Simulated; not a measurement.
**Scatterers in a linear C chain**

Wanted: T(E), conductance and thermopower of the chain with each of a few defects.

Main program and level: unnamed code; DFT PBEsol, plane waves, PAW; relaxation of a chain's period, in the first sound run; inputs show where later runs differ.

## 1. Starting point

The cell holds 1 atom: 1 C. Cell: a = 7.500 Å, b = 7.500 Å, c = 1.414 Å, α = 90.0°, β = 90.0°, γ = 90.0°. Vacuum lies along a and b. The structure's axis is c.

## 2. Relaxation of atoms and period

Band widths follow the bond lengths, so the chain is relaxed first. The atoms and the third cell vector are free; the box across stays fixed as vacuum. Moments are seeded so that a magnetic state can form if it lies lower. A Fermi-Dirac smearing is set since the result may be a metal. The pressure printed is a third of the stress's trace over the whole box, vacuum included; only the stress along the axis is relaxed.

Input file input.yaml:

```yaml
crystal:
  lattice:
    - [7.5, 0.0, 0.0]
    - [0.0, 7.5, 0.0]
    - [0.0, 0.0, 1.4136]
  atoms:
    - { symbol: C, position: [0.5, 0.5, 0.0], spin: 0.3 }
magnetization:
  spin_polarized: true
kpoints:
  mp_grid: { grid: [1, 1, 57] }
scf:
  occupations: { method: fermi_dirac, width: 0.05 }
hamiltonian:
  xc: pbesol
relax:
  cell: { fix: [a, b, alpha, beta, gamma] }
  max_steps: 60
```

Launch:

```sh
$ dft run input.yaml --threads 4 --pin off --max-ram 8192MiB --backend cpu --events-out ev --progress --plain --runs-dir out
```

Numbers of over 12 decimals in the logs are rounded to 6 here.

Log:

```text
Engine: dft, x86_64-unknown-linux-gnu
Pseudopotentials: kind: paw
Pseudopotential: C, paw, valence charge 4, recommended cutoff 420 eV (normal), C.paw
Functional definition: PBEsol
  exchange = pbesol_x
  correlation = pbesol_c
Crystal: 1 atoms, lattice volume = 79.515 Å³
Basis set: ecut = 420 eV, 1581 PW (Γ), exchange–correlation on 108×108×20 points (8 copies of the dense FFT grid, shifted against one another)
Bands: 7, of which v1, the nominal top of the filled ones, is band 2 counted from 1 (1 counted from 0)
Symmetry: 16 space group operations
Space group: P4/mmm (ITA 123), of the structure as read, at distance tolerance 4.3e-5 Å
Magnetic group: BNS 123.339 (UNI 999), of the structure as read, at distance tolerance 4.3e-5 Å
k-points: 29 of 57
Non-local potential: C, projectors of the file, l = 0: 2, l = 1: 2, l = 2: 1
PAW form: soft (Blöchl's): semilocal exchange-correlation on the pseudo side does not see the compensation charge
PAW frozen core: C, regenerated for the run's functional, and the local potential with it (the file was generated under x = pbe(κ = 0.804, μ = 0.219515), c = pbe(β = 0.066725))
PAW one-centre angular grid: C, 110 points (default); XC on 64 Gauss nodes
Initial density: superposition of atomic densities (neutral atoms: chi_scale 0, normalization atom)
Starting moments: Σ|m| = 0.3 μB on 1 of 1 site
Initial wavefunctions: pseudopotential atomic-orbital guess
Functional: x = pbesol(κ = 0.804, μ = 0.123457), c = pbesol(β = 0.046)
SCF iter   1: F=—  HF=-245.303968 eV  |F-HF|=—  |Δ(HF+E_count)|=         —  Δρ=1.98e-2 (↑1.34e-2 ↓1.98e-2)  dr2=7.07e-1  dr2_m=2.92e-2  M=0.042 μB ∫|m|=0.043 μB  β_m=0.30  ethr=3.10e-3  ⟨swp⟩=6.2  Hψ=3245  notcnv=0
preconditioner: auto → none  [insulator: Δε(μ)=0.439 eV  Ē_g=16.342 eV  σ=0.050 eV  W_gap=0.55  n_scr=8 (ndim 8)  ℏωp=7.3 eV  f_vac=0.680  D(μ)=0.41/eV (n_scr^D=4)  ε∞_Penn≈1.2]
SCF iter   2: F=—  HF=-245.113319 eV  |F-HF|=—  |Δ(HF+E_count)|=   1.91e-1  Δρ=1.21e-2 (↑8.38e-3 ↓1.21e-2)  dr2=2.08e-1  dr2_m=1.57e-2  M=0.036 μB ∫|m|=0.037 μB  β_m=0.30  ethr=3.10e-3  ⟨swp⟩=3.0  Hψ=1189  notcnv=0  defer=28
SCF iter   3: F=—  HF=-245.048878 eV  |F-HF|=—  |Δ(HF+E_count)|=   6.44e-2  Δρ=4.50e-3 (↑4.50e-3 ↓3.71e-3)  dr2=7.75e-3  dr2_m=7.97e-3  M=0.034 μB ∫|m|=0.035 μB  β_m=0.30  ethr=3.10e-3  ⟨swp⟩=2.1  Hψ=725  notcnv=0  defer=28
SCF iter   4: F=—  HF=-245.051986 eV  |F-HF|=—  |Δ(HF+E_count)|=   3.11e-3  Δρ=2.56e-3 (↑2.19e-3 ↓2.56e-3)  dr2=3.38e-4  dr2_m=4.06e-3  M=0.032 μB ∫|m|=0.033 μB  β_m=0.30  ethr=1.94e-4  ⟨swp⟩=2.7  Hψ=701  notcnv=0  defer=42
SCF iter   5: F=—  HF=-245.053623 eV  |F-HF|=—  |Δ(HF+E_count)|=   1.64e-3  Δρ=1.75e-3 (↑1.75e-3 ↓1.73e-3)  dr2=5.65e-6  dr2_m=2.20e-3  M=0.030 μB ∫|m|=0.030 μB  β_m=0.30  ethr=8.45e-6  ⟨swp⟩=2.5  Hψ=585  notcnv=0  defer=42
SCF iter   6: F=—  HF=-245.054572 eV  |F-HF|=—  |Δ(HF+E_count)|=   9.49e-4  Δρ=1.31e-3 (↑1.30e-3 ↓1.31e-3)  dr2=5.00e-7  dr2_m=1.24e-3  M=0.026 μB ∫|m|=0.026 μB  β_m=0.30  ethr=1.41e-7  ⟨swp⟩=2.1  Hψ=721  notcnv=0  defer=40
SCF iter   7: F=—  HF=-245.055103 eV  |F-HF|=—  |Δ(HF+E_count)|=   5.31e-4  Δρ=1.01e-3 (↑1.01e-3 ↓1.00e-3)  dr2=1.68e-9  dr2_m=7.36e-4  M=0.023 μB ∫|m|=0.023 μB  β_m=0.30  ethr=1.25e-8  ⟨swp⟩=2.5  Hψ=535  notcnv=0  defer=40
Mixer restart at iter 7: flushing history
spin-set hold released at iteration 7 (site moments contracting): the magnetisation degrees of freedom join the quasi-Newton model from the next iteration; the mixer history was flushed
SCF iter   8: F=—  HF=-245.055421 eV  |F-HF|=—  |Δ(HF+E_count)|=   3.18e-4  Δρ=7.88e-4 (↑7.88e-4 ↓7.88e-4)  dr2=9.06e-10  dr2_m=4.52e-4  M=0.020 μB ∫|m|=0.020 μB  β_m=0.60  ethr=4.21e-11  ⟨swp⟩=3.7  Hψ=689  notcnv=0  defer=40
SCF iter   9: F=—  HF=-245.055976 eV  |F-HF|=—  |Δ(HF+E_count)|=   5.55e-4  Δρ=1.75e-4 (↑1.75e-4 ↓1.75e-4)  dr2=3.49e-11  dr2_m=2.22e-5  M=0.006 μB ∫|m|=0.006 μB  β_m=0.82  ethr=2.26e-11  ⟨swp⟩=4.1  Hψ=740  notcnv=0  defer=41
SCF iter  10: F=—  HF=-245.056013 eV  |F-HF|=—  |Δ(HF+E_count)|=   3.71e-5  Δρ=2.95e-5 (↑2.95e-5 ↓2.95e-5)  dr2=1.86e-11  dr2_m=6.34e-7  M=0.001 μB ∫|m|=0.001 μB  β_m=0.91  ethr=1.00e-12  ⟨swp⟩=4.8  Hψ=804  notcnv=0  defer=41
SCF iter  11: F=—  HF=-245.056014 eV  |F-HF|=—  |Δ(HF+E_count)|=   8.62e-7  Δρ=2.96e-6 (↑2.96e-6 ↓2.87e-6)  dr2=1.47e-11  dr2_m=6.19e-9  M=-0.000 μB ∫|m|=0.000 μB  β_m=0.96  ethr=1.00e-12  ⟨swp⟩=4.2  Hψ=936  notcnv=0
SCF iter  12: F=—  HF=-245.056014 eV  |F-HF|=—  |Δ(HF+E_count)|=   8.57e-9  Δρ=3.77e-7 (↑3.77e-7 ↓3.14e-7)  dr2=1.25e-11  dr2_m=8.55e-11  M=0.000 μB ∫|m|=0.000 μB  β_m=0.84  ethr=1.00e-12  ⟨swp⟩=3.0  Hψ=797  notcnv=0
SCF iter  13: F=-245.056014 eV  HF=-245.056014 eV  |F-HF|=1.76e-12  |Δ(HF+E_count)|=  1.56e-10  Δρ=7.40e-8 (↑5.27e-8 ↓7.40e-8)  dr2=1.64e-12  dr2_m=2.73e-12  M=0.000 μB ∫|m|=0.000 μB  ethr=1.00e-12  ⟨swp⟩=2.0  Hψ=680  notcnv=0
WARN: the starting moments were not kept: the SCF closed with an absolute magnetisation of 2.3e-6 μB, where they sum to 0.3 μB in size (1 site). That is at most 0.1 of that sum. Measured as dr2_m measures the in/out step, that magnetisation stands 2.7e-12 eV from none, at or under the dr2_threshold of 1.0e-7 eV: it is no larger than a step whose dr2_m would equal this threshold. The system may hold no moment; this SC [...]
SCF 1 converged in 13 iterations: F = -245.056014 eV  dr2 = 1.64e-12
  greatest PAW one-centre occupation: 0.627 electrons in one spin orbital (limit 2), on the C atom at site 0 (counted from 0), in its partial waves of l = 0
relax step   1: F+E_penalty+E_count = -245.05601353 eV  Δ(F+E_penalty+E_count) = +0.000e0 eV  max|allowed force component| = 0.000e0 eV/Å  Δτ_max = 0.0000 Å  P = -6.720 GPa  Ω = 79.515 Å³  fix = [a, b, alpha, beta, gamma]  reactions: a +0.017, b +0.017 GPa  (13 SCF iters, dr2 threshold 1.00e-7 eV, accepted)
Crystal: 1 atoms, lattice volume = 75.639 Å³
Basis set: ecut = 420 eV, 1501 PW (Γ), exchange–correlation on 108×108×20 points (8 copies of the dense FFT grid, shifted against one another)
Initial density: handed on by an earlier stage of this run
Starting moments: Σ|m| = 0.3 μB on 1 of 1 site; this step starts from the density that it was given
Initial wavefunctions: those handed on with the density
iter 1 solved again at ethr=1.73e-3 eV; its pass at ethr=3.10e-3 eV (dr2=6.94e-2 eV) is discarded
SCF iter   1: F=—  HF=-245.479981 eV  |F-HF|=—  |Δ(HF+E_count)|=         —  Δρ=4.93e-3 (↑4.48e-3 ↓4.93e-3)  dr2=7.05e-2  dr2_m=8.19e-5  M=0.005 μB ∫|m|=0.005 μB  β_m=0.30  ethr=1.73e-3  ⟨swp⟩=1.0  Hψ=4200  notcnv=0
[...]
iter 6 did not close the SCF: its close was put off for a magnetic moment that had not settled (scf_convergence_deferred on its scf_iter line)
SCF iter   6: F=-245.587256 eV  HF=-245.587256 eV  |F-HF|=1.23e-8  |Δ(HF+E_count)|=   4.44e-7  Δρ=4.84e-6 (↑4.84e-6 ↓4.68e-6)  dr2=1.13e-9  dr2_m=1.43e-8  M=0.000 μB ∫|m|=0.000 μB  β_m=0.96  ethr=2.60e-10  ⟨swp⟩=3.9  Hψ=922  notcnv=0
iter 7 did not close the SCF: its close was put off for a magnetic moment that had not settled (scf_convergence_deferred on its scf_iter line)
SCF iter   7: F=-245.587256 eV  HF=-245.587256 eV  |F-HF|=1.92e-11  |Δ(HF+E_count)|=   2.43e-8  Δρ=2.29e-7 (↑2.22e-7 ↓2.29e-7)  dr2=5.71e-11  dr2_m=1.28e-11  M=-0.000 μB ∫|m|=0.000 μB  β_m=0.95  ethr=2.83e-11  ⟨swp⟩=1.3  Hψ=1150  notcnv=0
SCF iter   8: F=-245.587256 eV  HF=-245.587256 eV  |F-HF|=5.68e-14  |Δ(HF+E_count)|=  2.67e-12  Δρ=1.69e-8 (↑1.66e-8 ↓1.69e-8)  dr2=1.53e-13  dr2_m=1.57e-13  M=0.000 μB ∫|m|=0.000 μB  ethr=1.43e-12  ⟨swp⟩=1.0  Hψ=1050  notcnv=0
the starting moments were not kept: the SCF closed with an absolute magnetisation of 1.6e-7 μB, where they sum to 0.3 μB in size (1 site). That is at most 0.1 of that sum. Measured as dr2_m measures the in/out step, that magnetisation stands 1.8e-14 eV from none, at or under the dr2_threshold of 1.0e-7 eV: it is no larger than a step whose dr2_m would equal this threshold.
SCF 3 converged in 8 iterations: F = -245.587256 eV  dr2 = 1.53e-13
  greatest PAW one-centre occupation: 0.696 electrons in one spin orbital (limit 2), on the C atom at site 0 (counted from 0), in its partial waves of l = 0
relax step   3: F+E_penalty+E_count = -245.58725585 eV  Δ(F+E_penalty+E_count) = -1.375e-1 eV  max|allowed force component| = 0.000e0 eV/Å  Δτ_max = 0.0000 Å  P = +0.428 GPa  Ω = 71.762 Å³  energy of the carried Pulay correction = +2.367e-3 eV  fix = [a, b, alpha, beta, gamma]  reactions: a +0.032, b +0.032 GPa  (8 SCF iters, dr2 threshold 1.00e-7 eV, accepted)
[...]
relax step   4: F+E_penalty+E_count = -245.58832128 eV  Δ(F+E_penalty+E_count) = -1.065e-3 eV  max|allowed force component| = 0.000e0 eV/Å  Δτ_max = 0.0000 Å  P = +0.010 GPa  Ω = 72.081 Å³  energy of the carried Pulay correction = +2.263e-3 eV  fix = [a, b, alpha, beta, gamma]  reactions: a +0.032, b +0.032 GPa  (7 SCF iters, dr2 threshold 1.00e-7 eV, accepted)
[...]
relax step   5: F+E_penalty+E_count = -245.58694512 eV  Δ(F+E_penalty+E_count) = +1.376e-3 eV  max|allowed force component| = 0.000e0 eV/Å  Δτ_max = 0.0000 Å  P = -0.014 GPa  Ω = 72.081 Å³  fix = [a, b, alpha, beta, gamma]  reactions: a +0.012, b +0.012 GPa  stress off target by 6.72e-2 GPa on what of the cell is left free  SCF on the basis re-selected at this cell (its energy is not comparable with the rows above)  (5 SCF iters)
[...]
relax step   6: F+E_penalty+E_count = -245.58695515 eV  Δ(F+E_penalty+E_count) = -1.003e-5 eV  max|allowed force component| = 0.000e0 eV/Å  Δτ_max = 0.0000 Å  P = +0.008 GPa  Ω = 72.064 Å³  energy of the carried Pulay correction = +6.409e-6 eV  fix = [a, b, alpha, beta, gamma]  reactions: a +0.012, b +0.012 GPa  (6 SCF iters, dr2 threshold 1.13e-8 eV, accepted)
iter 1 solved again at ethr=6.42e-8 eV; its pass at ethr=3.10e-3 eV (dr2=2.57e-6 eV) is discarded
SCF iter   1: F=—  HF=-245.586953 eV  |F-HF|=—  |Δ(HF+E_count)|=         —  Δρ=2.78e-7 (↑2.75e-7 ↓2.78e-7)  dr2=1.81e-11  dr2_m=1.57e-13  M=0.000 μB ∫|m|=0.000 μB  β_m=0.30  ethr=6.42e-8  ⟨swp⟩=3.3  Hψ=4461  notcnv=0
eigensolver tolerance schedule: the retry pair's looser diagonalisation over-reported the residual by 142147.79 of it (diagonalisation noise at an unbounded share of the residual, at the tolerance the schedule requests for it); recorded, not acted on — ethr = c·dr2/N_el stays at c = 1.0e-1
preconditioner: auto → none  [insulator: Δε(μ)=0.744 eV  Ē_g=19.241 eV  σ=0.050 eV  W_gap=0.75  n_scr=12 (ndim 8)  ℏωp=8.7 eV  f_vac=0.734  D(μ)=0.53/eV (n_scr^D=4)  ε∞_Penn≈1.2]
SCF iter   2: F=—  HF=-245.586953 eV  |F-HF|=—  |Δ(HF+E_count)|=   2.26e-9  Δρ=1.87e-7 (↑1.86e-7 ↓1.87e-7)  dr2=8.00e-12  dr2_m=7.50e-14  M=0.000 μB ∫|m|=0.000 μB  β_m=0.52  ethr=1.00e-12  ⟨swp⟩=3.6  Hψ=1528  notcnv=0
SCF iter   3: F=-245.586953 eV  HF=-245.586953 eV  |F-HF|=6.25e-12  |Δ(HF+E_count)|=  5.59e-11  Δρ=5.47e-8 (↑5.26e-8 ↓5.47e-8)  dr2=9.90e-13  dr2_m=2.32e-14  M=0.000 μB ∫|m|=0.000 μB  ethr=1.00e-12  ⟨swp⟩=3.8  Hψ=1299  notcnv=0
the starting moments were not kept: the SCF closed with an absolute magnetisation of 2.0e-7 μB, where they sum to 0.3 μB in size (1 site). That is at most 0.1 of that sum. Measured as dr2_m measures the in/out step, that magnetisation stands 2.3e-14 eV from none, at or under the dr2_threshold of 1.0e-11 eV: it is no larger than a step whose dr2_m would equal this threshold.
SCF 7 converged in 3 iterations: F = -245.586953 eV  dr2 = 9.90e-13
relax step   7: F+E_penalty+E_count = -245.58695265 eV  Δ(F+E_penalty+E_count) = +2.508e-6 eV  max|allowed force component| = 0.000e0 eV/Å  Δτ_max = 0.0000 Å  P = +0.008 GPa  Ω = 72.064 Å³  fix = [a, b, alpha, beta, gamma]  reactions: a +0.012, b +0.012 GPa  stress off target by 8.52e-4 GPa on what of the cell is left free  SCF on the basis re-selected at this cell (its energy is not comparable with the rows above)  (3 SCF iters)
basis re-selected at this cell: Δ(F+E_penalty+E_count) = +2.508e-6 eV, ΔP = +0.000 GPa vs the last step (what re-selecting the basis moved, of the pressure what is left beyond the Pulay correction that the steps carried, after the strain that the cell walked since its last selection, with what the two solves' SCF thresholds leave and, on support functions, any second-order correction that the steps lacked; it is no measure of the basis error at this ecutwfc). This SCF's stress stands 8.52e-4 GPa from its target on what of the cell is left free (relax.cell.stress_tol is 5.00e-2 GPa) and its largest allowed force component is 0.00e0 eV/Å (relax.f_tol is 1.00e-2 eV/Å): [rest of the remark cut]
SCF converged after 3 iterations
Magnetization: 0.0000 μB (2.0000 up, 2.0000 down)
Absolute magnetization: 0.0000 μB (∫|ρ↑−ρ↓|, with the PAW one-centre terms)
Spin contamination: 0.0000 ħ² per cell (⟨S²⟩ above its minimum at these occupations)
Per-site moments (μB) at R_I (Å): [(5.918227340469377e-8, 0.528466)]
Free energy (F): -245.586953 eV
Harris-Foulkes:  -245.586953 eV  (|F-HF|=6.25e-12)
Internal energy: -245.583006 eV  (E = F + TS)
E sigma→0 (E₀):  -245.584979 eV
Entropy (-TS):   -0.003946 eV (-3.946 meV/atom)
Fermi energy:    -3.962766 eV
--- Per-component energies (eV) ---
  E_band       = -48.283967
  E_kinetic    = 88.336037
  E_local      = -462.643662  (includes V_loc(G=0)·N_el)
  E_nonlocal   = 28.033518
  E_hartree    = 181.077484
  E_xc         = -46.126360
  E_vxc        = -57.143164  (∫ρ·V_xc dr)
  E_paw        = -95.550897  (= ΣΔE_a)
  E_vpaw       = -7.021661  (= ΣTr[D̂ρ^β])
  E_aug_tail   = 0.000009  (compensation charges beyond the density's cutoff)
  E_ewald      = 61.269765
  E_core_change = 0.021101  (= ΣΔE_core)
  E_smearing   = -0.003946  (= −TS)
  E_closure    = -0.000000  (closes the sum)
  Σ components = -245.586953   (vs F -245.586953, Δ=0.00e0)
--- Forces (eV/Å), atoms counted from 1 ---
  atom   1  C      0.00000000     0.00000000     0.00000000
  max |Σ_I F_I| component: 3.16e-30 eV/Å
--- Stress (GPa, compression-positive) ---
        0.012172       0.000000       0.000000
        0.000000       0.012172       0.000000
        0.000000       0.000000      -0.000852
  P = ⅓ Tr σ = 0.0078 GPa (0.078 kbar)
--- Relaxed structure (5 steps of the walk, 5 accepted, 2 SCFs on fresh bases) ---
  F+E_penalty+E_count = -245.58695265 eV   max|allowed force component| = 0.000e0 eV/Å   (the final SCF, on the basis selected at the relaxed cell)
  cell:  # Å, volume = 72.0635 Å³
    - [7.5, 0.0, 0.0]
    - [0.0, 7.5, 0.0]
    - [0.0, 0.0, 1.281130]
  atoms:
    - { symbol: C, position: [0.5, 0.5, 0.0] }
```

Run time: 4.7 s. Hardware: 4 threads of Intel Xeon Platinum 8259CL at 2.50GHz (Skylake/Cascade Lake), shared host; peak memory 0.38 GiB; 16 s of CPU time.

Relaxation path:

```csv
step,energy less that of the first step (eV),largest force component (eV/Å),pressure (GPa),volume (Å³)
1,0.0000,0.0000,-6.72,79.52
2,-0.3937,0.0000,-3.86,75.64
3,-0.5312,0.0000,0.43,71.76
4,-0.5323,0.0000,0.01,72.08
5*,-0.5309,0.0000,-0.01,72.08
6,-0.5309,0.0000,0.01,72.06
7*,-0.5309,0.0000,0.01,72.06
```

Relaxation steps marked * repeat the geometry before them on a plane-wave basis chosen anew for their cell, so energy and pressure can jump there.

```csv
cell as run,before,after,change
c (Å),1.414,1.281,-9.4 %
```

The relaxed structure:

```xyz
1
Lattice="7.5000 0.0000 0.0000 0.0000 7.5000 0.0000 0.0000 0.0000 1.2811" Properties=species:S:1:pos:R:3
C     3.7500    3.7500    0.0000
```

Numbers from this step:

- energy at zero smearing: -245.5850 eV
- cell length along the wire: 1.281 Å

The cell's length comes to 1.281 Å with no moment.

## 3. The perfect wire

This step: DFT PBEsol, plane waves, PAW; channels and complex bands of a perfect chain.

At the relaxed period the Bloch states of the perfect chain are found at each energy: those that move forward count the open channels, and those that decay describe how a disturbance dies away inside the wire itself. An energy step of 0.035 eV is under the 0.039 eV that the program asks for its thermal average at 300 K.

input.yaml, the sections that differ from step 2:

```yaml
crystal:
  lattice:
    - [7.5, 0.0, 0.0]
    - [0.0, 7.5, 0.0]
    - [0.0, 0.0, 1.2811296265]
  atoms:
    - { symbol: C, position: [0.5, 0.5, 0.0] }
kpoints:
  mp_grid: { grid: [1, 1, 63] }
output:
  transmission:
    e_range: [-2, 2]
    de: 0.035
    kmesh: [1, 1]
    reduced_basis: true
    leads: [[0, 0]]
# scf, hamiltonian: as in step 2
# magnetization: removed
# relax: removed
```

Log:

```text
[...]
Crystal: 1 atoms, lattice volume = 72.064 Å³
Basis set: ecut = 420 eV, 1389 PW (Γ)
Bands: 6, of which v1, the nominal top of the filled ones, is band 2 counted from 1 (1 counted from 0)
Symmetry: 16 space group operations
[...]
k-points: 32 of 63
[...]
SCF iter   1: F=—  HF=-245.585114 eV  |F-HF|=—  |Δ(HF+E_count)|=         —  Δρ=3.01e-3  dr2=2.47e-3  ethr=1.77e-3  ⟨swp⟩=5.6  Hψ=1647  notcnv=0
[...]
SCF iter   6: F=-245.587383 eV  HF=-245.587383 eV  |F-HF|=1.17e-11  |Δ(HF+E_count)|=   1.85e-9  Δρ=1.64e-7  dr2=1.85e-11  ethr=4.57e-12  ⟨swp⟩=2.8  Hψ=776  notcnv=0
SCF 1 converged in 6 iterations: F = -245.587383 eV  dr2 = 1.85e-11
[...]
transmission: 2 of 12 steps passed
transmission: 4 of 12 steps passed
[...]
transmission: 12 of 12 steps passed
SCF converged after 6 iterations
Free energy (F): -245.587383 eV
[...]
Internal energy: -245.583812 eV  (E = F + TS)
E sigma→0 (E₀):  -245.585598 eV
Entropy (-TS):   -0.003571 eV (-3.571 meV/atom)
Fermi energy:    -3.723889 eV
[...]
--- Band table (eV; the first three rows and the last of 32) ---
[...]
--- Transmission ---
  basis      : 497 plane waves across, 2 finite elements along
  points     : 1, standing for a mesh of 1 x 1
  filling    : by the input's occupations and mesh, since the crystals that have channels conduct as metals do. If one of these is a semiconductor, that mesh has misplaced its level
  energies   : 115 from -2.000000 to 1.990000 eV about the Fermi level, 0.035000 eV apart; the leads are filled to 0.000000 eV, and channels, transmission and decay are at -0.005000 eV
  crystal 0  : C1, at the sites [0, 0], period 1.2811 Å: whole cells are its period
    offset         : up to 0.0000 Å between an atom of the period and one for which it stands
    filled         : 112.8 meV over the level at which it is neutral
    channels       : 2.000000e0 a spin
    conductance    : 2.7549e14 S/m² at 300 K; may be off by some 0.0 % by where its bands' edges are placed, 0.0 % from the distance to neutral
```

Run time: 3.4 s. Hardware: 4 threads; peak memory 0.41 GiB.

Numbers from this step:

| Quantity | Value |
| --- | --- |
| energy at zero smearing | -245.5856 eV |
| channels at the energy nearest the Fermi level, one spin | 2 |
| conductance of the lead as this run defines it | 2.000 G₀ |
| band gap | 0 eV |

The open channels of the lead, one spin stays at 2 for energy from -2 to 1.99 eV.

The slowest values at each energy, most degenerate partners merged, listed up to 1.5 1/Å. Table of Im kz of the slowest decaying states by energy, zero at the Fermi level:

```csv
energy (eV),decay 1 (Å⁻¹),decay 2 (Å⁻¹),decay 3 (Å⁻¹),decay 4 (Å⁻¹)
-2.000,0.877,1.28,1.48,-
-1.790,0.879,1.26,1.46,-
-1.615,0.880,1.24,1.44,1.49
-1.405,0.881,1.22,1.42,1.47
-1.195,0.882,1.19,1.40,1.45
-0.985,0.882,1.17,1.38,1.43
-0.810,0.881,1.15,1.37,1.42
-0.600,0.881,1.13,1.35,1.40
-0.390,0.879,1.10,1.33,1.38
-0.215,0.878,1.08,1.31,1.36
-0.005,0.876,1.05,1.29,1.34
0.205,0.873,1.02,1.26,1.32
0.415,0.870,0.996,1.24,1.30
0.590,0.868,0.972,1.22,1.28
0.800,0.864,0.943,1.20,1.26
1.010,0.859,0.912,1.18,1.24
1.185,0.856,0.886,1.16,1.22
1.395,0.850,0.853,1.13,1.20
1.605,0.819,0.845,1.11,1.17
1.815,0.784,0.839,1.09,1.15
```

By hand: the program gives 2.7549 × 10^14 S/m² over the cell's cross-section of 56.25 Å² = 5.625 × 10^-19 m², so one cell conducts 1.550 × 10^-4 S. Divided by G0 = 2e²/h = 7.748 × 10^-5 S this is 2.00 G0, a resistance of 6.45 kΩ.

At the computed energy nearest the Fermi level there are 2 channels a spin, and the thermal average gives 2.00 G₀.

[end of part 1 of 5]

[Logs are printed without paths, hosts, clocks, repeated set-up lines and the standing remarks that a program may print on its own settings, such as how far it seeks lower states.]

[Hosts, paths, dates, database ids (printed as entryN), source tags and the programs' standing remarks are cut or masked in the printed files.]
